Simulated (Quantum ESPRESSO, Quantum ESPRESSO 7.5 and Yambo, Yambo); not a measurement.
# BiSCl (2H monolayer (Janus)): G0W0 with and without spin-orbit coupling

Aim: spinor G0W0 for BiSCl (2H monolayer (Janus)) beside the scalar-relativistic result.

Calculated with Quantum ESPRESSO 7.5 and Yambo 5.3.0; PBE and many-body steps on it, plane waves.

**1. Starting point**

The cell holds 3 atoms: 1 Bi, 1 S and 1 Cl. Cell: a = 3.927 Å, b = 3.927 Å, c = 15.000 Å, α = 90.0°, β = 90.0°, γ = 120.0°. Vacuum lies along c.

The structure was relaxed with PBE. The runs that relaxed it are not among those shown. Spin-orbit coupling is left out unless a step names it.

**2. Empty states on the mesh, 9×9×1 mesh, 83 bands**

This step: Quantum ESPRESSO 7.5; DFT, PBE, plane waves, norm-conserving pseudopotentials.

The sums over transitions need many empty states on a uniform mesh; this step solves for them.

File pw.in:

```
&control
  calculation = 'nscf'
  prefix = 'x'
  outdir = 'o'
  pseudo_dir = 'pseudo'
/
&system
  ibrav = 0
  nat = 3
  ntyp = 3
  ecutwfc = 76.0
  nbnd = 83
  force_symmorphic = .true.
/
&electrons
  conv_thr = 1e-9
  electron_maxstep = 80
  diago_full_acc = .true.
  diago_thr_init = 5e-6
/
ATOMIC_SPECIES
  Bi 208.98 Bi.upf
  S 32.06 S.upf
  Cl 35.45 Cl.upf
CELL_PARAMETERS angstrom
  3.9265584558 0.0000000000 0.0000000000
  -1.9632792279 3.4004993721 0.0000000000
  0.0000000000 0.0000000000 15.0000000000
ATOMIC_POSITIONS crystal
  Bi 0.3333333333 0.6666666667 0.5082827954
  S 0.6666666667 0.3333333333 0.6117326686
  Cl 0.6666666667 0.3333333333 0.3799845359
K_POINTS automatic
  9 9 1 0 0 0
```

Started as:

```bash
$ OMP_NUM_THREADS=1 mpirun -n 4 pw.x -nk 4 -in pw.in > pw.out
```

The program printed:

```text
Program PWSCF v.7.5 starts

     This program is part of the open-source Quantum ESPRESSO suite
     for quantum simulation of materials; please cite
         "P. Giannozzi et al., J. Phys.:Condens. Matter 21 395502 (2009);
         "P. Giannozzi et al., J. Phys.:Condens. Matter 29 465901 (2017);
         "P. Giannozzi et al., J. Chem. Phys. 152 154105 (2020);
     in publications or presentations arising from this work. More details at

     Atomic positions and unit cell read from directory:
     o/x.save/

     Message from routine setup:
[...]
25.2746  25.4303  25.9437

          k = 0.0000 0.2566 0.0000 ( 15128 PWs)   bands (ev):

[...]
21.5358  21.8068  21.9616  22.1051  22.3773  22.9322  23.3007  23.3768
    23.5824  24.0009  24.1482  24.2075  24.4871  24.6079  24.7404  25.5253
    25.7986  26.1454  26.3058

          k = 0.0000 0.3849 0.0000 ( 15116 PWs)   bands (ev):

     [... further k-points ...]

     highest occupied, lowest unoccupied level (ev):    -1.7655    0.5364

     XML data file, pseudopotentials, collected wavefunctions

=------------------------------------------------------------------------------=
   JOB DONE.
=------------------------------------------------------------------------------=
```

Run time: 38 s. Hardware: 4 MPI ranks of Arm Neoverse V2, shared host; peak memory 0.79 GiB.

This step gave:

```yaml
gap: 2.302 eV
k_of_the_valence_top: 0.1111, 0.1111, 0
k_of_the_conduction_bottom: 0, 0.4444, 0
least_direct_gap: 2.727 eV
k_points_computed: 12
lowest_point_of_the_top_converged_band_above_the_valence_top: 27.63 eV
```

On this mesh the gap is 2.302 eV.

The density comes from a self-consistent run that is not shown.

**3. Conversion and set-up**

This step: Yambo 5.3.0; conversion and set-up on PBE, plane waves, norm-conserving pseudopotentials.

The states are converted to the many-body program's format and the q mesh is built.

Started as:

```bash
$ (cd o/x.save; p2y > p2y.log; mv SAVE ../..); yambo > setup.log
```

The program printed:

```text
 Yambo, version 5.3.0

 [02] CORE Variables Setup
 =========================

  [02.01] Unit cells
  ==================

  Cell kind             :  HCP
  Atoms in the cell     :  Bi  S  Cl
  number of Bi atoms    :  1
  number of S  atoms    :  1
  number of Cl atoms    :  1

  List of atomic masses
  Mass of Bi    :  208.9800
  Mass of S     :  32.06000
  Mass of Cl    :  35.45000

  List of atomic coordinates    : [cc]
  Bi1       : -0.37101E-09   4.2840       14.408      order 1
  S1       :   3.71006   2.14200  17.34011  order 2
[...]
K/Q-points units:
 rlu = crystal or reduced units; cc = cartesian coordinates; iku = interal k-units

 Q [ 1]         [rlu]:  0.000000  0.000000  0.000000
 Q [ 2]         [rlu]:  0.22543E-17  0.11111       0.0000
 Q [ 3]         [rlu]:  0.45087E-17  0.22222       0.0000
[...]
Q [ 8]         [rlu]:  0.111111  0.333333  0.000000
 Q [ 9]         [rlu]:  0.111111  0.444444  0.000000
 Q [10]         [rlu]:  0.222222  0.222222  0.000000
 Q [11]         [rlu]:  0.222222  0.333333  0.000000
 Q [12]         [rlu]:  0.333333  0.333333  0.000000

  [03.01] X indexes
  =================

   [03.01.01] Sigma indexes
   ========================

 [06] Game Over & Game summary
```

**4. Scalar-relativistic**

G0W0 replaces the xc potential by the self-energy, built once from these orbitals. Only a window of levels is corrected, while the sums run over the empty bands that the input names.

This step: G0W0 on PBE, plane waves, norm-conserving pseudopotentials.

File gw1.in:

```
HF_and_locXC
gw0
dyson
ppa
em1d
rim_cut
rim_w
RandQpts= 3000000
RandGvec= 100 RL
CUTGeo= "slab z"
RandGvecW= 9 RL
EXXRLvcs= 76 Ry
VXCRLvcs= 304 Ry
Chimod= "HARTREE"
% BndsRnXp
 1 | 83 |
%
NGsBlkXp= 5.5 Ry
% LongDrXp
 1 | 1 | 0 |
%
% GbndRnge
 1 | 83 |
%
DysSolver= "n"
ExtendOut
PPAPntXp= 27.21138 eV
% QPkrange
 6 | 6 | 17 | 20 |
 5 | 5 | 17 | 20 |
 3 | 3 | 17 | 20 |
 1 | 1 | 17 | 20 |
%
```

Started as:

```bash
$ OMP_NUM_THREADS=1 mpirun -n 4 yambo -F gw1.in -J gw1 -C gw1 > gw1.log
```

The program printed:

```text
 Yambo, version 5.3.0

 [02] CORE Variables Setup
 =========================

  [... cell, symmetries and grids as in the set-up ...]

  [02.05] Energies & Occupations
  ==============================

  [X] === General ===
  [X] Electronic Temperature                        :  0.000000  0.000000 [eV K]
  [X] Bosonic    Temperature                        :  0.000000  0.000000 [eV K]
  [X] Finite Temperature mode                       : no
  [X] El. density                                   :  0.17974E+24 [cm-3]
  [X] Fermi Level                                   : -1.765516 [eV]

  [X] === Gaps and Widths ===
  [X] Conduction Band Min                           :  2.301952 [eV]
  [X] Valence Band Max                              :  0.000000 [eV]
  [X] Filled Bands                                  :  18
  [X] Empty Bands                                   :   19   83
  [X] Direct Gap                                    :  2.726958 [eV]
  [X] Direct Gap localized at k                     :  3
  [X] Indirect Gap                                  :  2.301952 [eV]
  [X] Indirect Gap between kpts                     :   6   5
  [X] Last valence band width                       :  0.523476 [eV]
  [X] 1st conduction band width                     :  0.667718 [eV]

 [03] Transferred momenta grid and indexing
 ==========================================

 IBZ Q-points                                      :  12
 BZ  Q-points                                      :   81

 K/Q-points units:
 rlu = crystal or reduced units; cc = cartesian coordinates; iku = interal k-units

 Q [ 1]         [rlu]:  0.000000  0.000000  0.000000
 Q [ 2]         [rlu]:  0.22543E-17  0.11111       0.0000
 Q [ 3]         [rlu]:  0.45087E-17  0.22222       0.0000
 Q [ 4]         [rlu]:  0.67630E-17  0.33333       0.0000
 Q [ 5]         [rlu]:  0.90174E-17  0.44444       0.0000
 Q [ 6]         [rlu]:  0.111111  0.111111  0.000000
 Q [ 7]         [rlu]:  0.111111  0.222222  0.000000
 Q [ 8]         [rlu]:  0.111111  0.333333  0.000000
 Q [ 9]         [rlu]:  0.111111  0.444444  0.000000
 Q [10]         [rlu]:  0.222222  0.222222  0.000000
 Q [11]         [rlu]:  0.222222  0.333333  0.000000
 Q [12]         [rlu]:  0.333333  0.333333  0.000000

 [04] Coloumb potential Random Integration (RIM)
 ===============================================

 Performing RIM of v_slab

  [04.01] RIM initialization
  ==========================

  * Diagonal components only detected *

  8 x (sBL volume)        :  0.018126 [a.u.]
  sBZ random points       :  3000000
  Points outside the sBZ  :  24001124
  RL volume               :  0.183526 [a.u.]
  Integrated volume       :  0.183517 [a.u.]

  [04.02] RIM integrals
  =====================

  Gamma point sphere radius             :  0.025509 [a.u.]
  Points outside the sphere             :  2398760
  [Int_sBZ(q=0) 1/q^2]*(Vol_sBZ)^(-1/3) =:  7.100075
                                 should be <:  7.795600

  Summary of Coulomb integrals for non-metallic bands |Q|[au] RIM/Bare

  Q [1] 0.100000E-4 0.910780 * Q [2] 0.108642 0.848024
  Q [6] 0.188173 0.962431 * Q [3] 0.217283 0.980131
  Q [7] 0.287438 1.000141 * Q [4] 0.325925 1.004063
  Q [10] 0.376345 1.006018 * Q [8] 0.391713 1.006183
  Q [5] 0.434566 1.006178 * Q [11] 0.473557 1.005830
  Q [9] 0.497858 1.005521 * Q [12] 0.564518 1.004657
  Non-periodic chartesian directions : none
  Optical renormalization            :  28.34589 [au]
  Polarizability dimension           : length

 [05] Coloumb potential CutOffslab
 =================================

 Cut directionsZ
 Slab Cutoff:Z
 Symmetry test passed : yes

 [06] Dipoles
 ============

  [06.01] Setup: observables and procedures
  =========================================

  [WARNING] [x,Vnl] slows the Dipoles computation. To neglect it rename the ns.kb_pp file

 [07] Dynamic Dielectric Matrix (PPA)
 ====================================

 [WR./gw1//ndb.pp]---------------------------------------------------------------
[...]
QP @ state[ 1 ] b range:  17  20
 QP @ state[ 2 ] K range:  3  3
 QP @ state[ 2 ] b range:  17  20
 QP @ state[ 3 ] K range:   5   6
 QP @ state[ 3 ] b range:  17  20

 [xc] Functional : Perdew, Burke & Ernzerhof(X)+Perdew, Burke & Ernzerhof(C)
 [xc] LIBXC used to calculate xc functional
  PP Number of Atomic Species                      :  3
  NLCC RL compoments                               :  121123
  PP Number of Atomic Species                      :  3
  NLCC RL compoments                               :  121123

 [xc] E_xc :  -22.12250 [Ha]
      E_xc :  -44.24501 [Ry]

  Local XC kind (lXC) : Perdew, Burke & Ernzerhof(X)+Perdew, Burke & Ernzerhof(C)
  Non-Local XC kind (nlXC) : Hartree-Fock

  Corrections @ K [1] :  [eV]
 <17|nlXC|17> = -16.35291  0.53335E-17 <17|lXC|17> = -13.47087 -0.94408E-16
 <18|nlXC|18> = -15.01503  0.42388E-18 <18|lXC|18> = -12.48465  0.000000
 <19|nlXC|19> = -7.884866 -0.90277E-18 <19|lXC|19> = -11.40855 -0.23602E-16
 <20|nlXC|20> = -8.322555 -0.15040E-17 <20|lXC|20> = -12.31409 -0.94408E-16

  Corrections @ K [3] :  [eV]
 <17|nlXC|17> = -16.93363 -0.13378E-16 <17|lXC|17> = -13.63373 -0.37763E-15
 <18|nlXC|18> = -15.82993 -0.31784E-17 <18|lXC|18> = -13.39021  0.28323E-15
[...]
Corrections @ K [5] :  [eV]
[...]
Corrections @ K [6] :  [eV]
[...]
<18|nlXC|18> = -16.00989  0.28905E-17 <18|lXC|18> = -13.58825  0.70806E-16
 <19|nlXC|19> = -7.909868 -0.12078E-17 <19|lXC|19> = -11.53614  0.000000
 <20|nlXC|20> = -8.385369 -0.13785E-17 <20|lXC|20> = -12.24968  0.000000

 [09] Dyson equation: Newton solver
 ==================================

  [09.01] RIM-W interpolation
  ===========================

  [WARNING] RIM-W works only for 2D semiconductors with slab cutoff
  Found compatible q grid: 2D
  q_min[ 1 ]:  0.11111      0.22022E-11   0.0000     [rlu]
   0.111111  0.055556  0.000000 [iku]
  q_min[ 2 ]:  0.22543E-17  0.11111       0.0000     [rlu]
   0.22543E-17  0.11111       0.0000     [iku]
  G-vectors :   9
  G-vectors loaded:   59
  Number of interpolated frequencies:  2

  Evaluating coefficients q = 0
  Evaluating coefficients q = 0

  [09.02] RIM-W integrals
  =======================

  8 x (sBL volume)        :  0.018126 [a.u.]
  sBZ random points       :  3000000
  Points outside the sBZ  :  24001124
  RL volume               :  0.183526 [a.u.]
  Integrated volume       :  0.183517 [a.u.]

  [09.03] RIM integrals
  =====================

  Comparison between head Wc = W - v averages: < Wc > [au] RIM-W/RIM

   < -Wc [Q = 1] > 0.167593E-1 0.164479E-4 * < -Wc [Q = 2] > 0.004562 0.004485
   < -Wc [Q = 3] > 0.001130 0.001120 * < -Wc [Q = 4] > 0.434962E-3 0.431959E-3
   < -Wc [Q = 5] > 0.208630E-3 0.207626E-3 * < -Wc [Q = 6] > 0.001551 0.001535
   < -Wc [Q = 7] > 0.591711E-3 0.587494E-3 * < -Wc [Q = 8] > 0.274294E-3 0.272962E-3
   < -Wc [Q = 9] > 0.145245E-3 0.144726E-3 * < -Wc [Q = 10] > 0.304804E-3 0.303375E-3
   < -Wc [Q = 11] > 0.167501E-3 0.166971E-3 * < -Wc [Q = 12] > 0.103569E-3 0.103330E-3

  Comparison between head Wc = W - v averages: < Wc > [au] RIM-W/RIM

   < -Wc [G = 1,G`=0] > 0.167593E-1 0.164479E-4 * < -Wc [G = 2,G`=0] >-0.727386E-3  0.00000
   < -Wc [G = 3,G`=0] >-0.727374E-3  0.00000 * < -Wc [G = 4,G`=0] >-0.115487E-4  0.00000
   < -Wc [G = 5,G`=0] >-0.115500E-4  0.00000 * < -Wc [G = 6,G`=0] > 0.657460E-4  0.00000
   < -Wc [G = 7,G`=0] > 0.657495E-4  0.00000 * < -Wc [G = 8,G`=0] >-0.556719E-5  0.00000
   < -Wc [G = 9,G`=0] >-0.556749E-5  0.00000

 [10] G0W0 (W PPA)
 =================

 [  GW  ] Bands range     :    1   83
 [GW/PPA] G damping       :  0.100000 [eV]

 QP @ state[ 1 ] K range:  1  1
 QP @ state[ 1 ] b range:  17  20
 QP @ state[ 2 ] K range:  3  3
 QP @ state[ 2 ] b range:  17  20
 QP @ state[ 3 ] K range:   5   6
 QP @ state[ 3 ] b range:  17  20

  Sc/G bands                                       :    1   83
  Sc/G damping                                     :  0.100000 ev
  Sc bands terminator                              : no
  Sx RL components                                 :  15169

  QP @ state[ 1 ] K range                          :  1  1
  QP @ state[ 1 ] b range                          :  17  20
  QP @ state[ 2 ] K range                          :  3  3
  QP @ state[ 2 ] b range                          :  17  20
  QP @ state[ 3 ] K range                          :   5   6
  QP @ state[ 3 ] b range                          :  17  20
  GF energies kind                                 : Perdew, Burke & Ernzerhof(X)+Perdew, Burke & Ernzerhof(C)
  GF WF`s kind                                     : Perdew, Burke & Ernzerhof(X)+Perdew, Burke & Ernzerhof(C)
  Xs energies kind                                 : Perdew, Burke & Ernzerhof(X)+Perdew, Burke & Ernzerhof(C)
  Xs WF`s kind                                     : Perdew, Burke & Ernzerhof(X)+Perdew, Burke & Ernzerhof(C)

 [14] Game Over & Game summary
```

This step gave:

```yaml
g0w0_gap_on_the_mesh: 3.593 eV
starting_gap_on_the_mesh: 2.302 eV
k_of_the_valence_top: 0.1111, 0.1111, 0
k_of_the_conduction_bottom: 0, 0.4444, 0
least_direct_g0w0_gap_on_the_computed_points: 4.106 eV
z_at_the_valence_top: 0.7671
z_at_the_conduction_bottom: 0.7974
```

The gap on the mesh goes from 2.30 eV to 3.59 eV, a correction of +1.29 eV.

**5. Empty states on the mesh, 9×9×1 mesh, 166 bands**

This step: Quantum ESPRESSO 7.5; DFT, PBE with spin-orbit coupling, plane waves, norm-conserving pseudopotentials.

pw.in, as its differences from that of step 2:

```diff
@@ -11,4 +11,6 @@
   ecutwfc = 76.0
-  nbnd = 83
+  nbnd = 166
   force_symmorphic = .true.
+  noncolin = .true.
+  lspinorb = .true.
 /
```

Started as:

```bash
$ OMP_NUM_THREADS=1 mpirun -n 4 pw.x -nk 4 -in pw.in > pw.out
```

The program printed:

```text
[banner, memory and clock lines left out]
Program PWSCF v.7.5 starts

     Atomic positions and unit cell read from directory:
     o/x.save/

     Message from routine setup:
     using ibrav=0 with symmetry is DISCOURAGED, use correct ibrav instead

     G-vector sticks info

     bravais-lattice index     =            0
     lattice parameter (alat)  =       7.4201  a.u.
     unit-cell volume          =    1351.5827 (a.u.)^3
     number of atoms/cell      =            3
     number of atomic types    =            3
     number of electrons       =        36.00
[...]
25.1288  25.1295  25.3661  25.3843  25.9013  25.9055

          k = 0.0000 0.2566 0.0000 ( 15128 PWs)   bands (ev):

  -153.9380-153.9380-110.5265-110.5265 -85.9035 -85.9035 -85.8832 -85.8832
[...]
12.8480  12.9514  13.2255  13.2365  13.7051  13.7231  14.0429  14.0631
     [... 9 further rows ...]
    24.3741  24.3800  24.4973  24.4988  24.6429  24.6529  25.4172  25.4413
    25.6858  25.7125  26.0511  26.0573  26.1290  26.1298

          k = 0.0000 0.3849 0.0000 ( 15116 PWs)   bands (ev):

     [... further k-points ...]

     highest occupied, lowest unoccupied level (ev):    -1.7653   -0.0083

     XML data file, pseudopotentials, collected wavefunctions
```

Elapsed: 3.7 min, on 4 MPI ranks; peak memory 2.1 GiB; 15 min of CPU time.

Numbers from this step:

- gap: 1.757 eV
- k of the valence top: 0.1111, 0.1111, 0
- k of the conduction bottom: 0, 0, 0
- least direct gap: 2.032 eV
- k points computed: 12
- lowest point of the top converged band, above the valence top: 27.61 eV

On this mesh the gap is 1.757 eV.

The density comes from a self-consistent run that is not shown, made with spin-orbit coupling and fully relativistic files.

(Continued in part 2 of 2.)

[Paths, hosts, dates, memory and timing lines, banners, echoed tables and standing remarks are left out of the program output.]

[Logs are printed without paths, hosts, clocks, repeated set-up lines and the standing remarks that a program may print on its own settings, such as how far it seeks lower states.]

[Runs of the session that timed out or met a known fault of the program may be left out.]

[Hosts, paths, dates, database ids (printed as entryN), source tags and the programs' standing remarks are cut or masked in the printed files.]
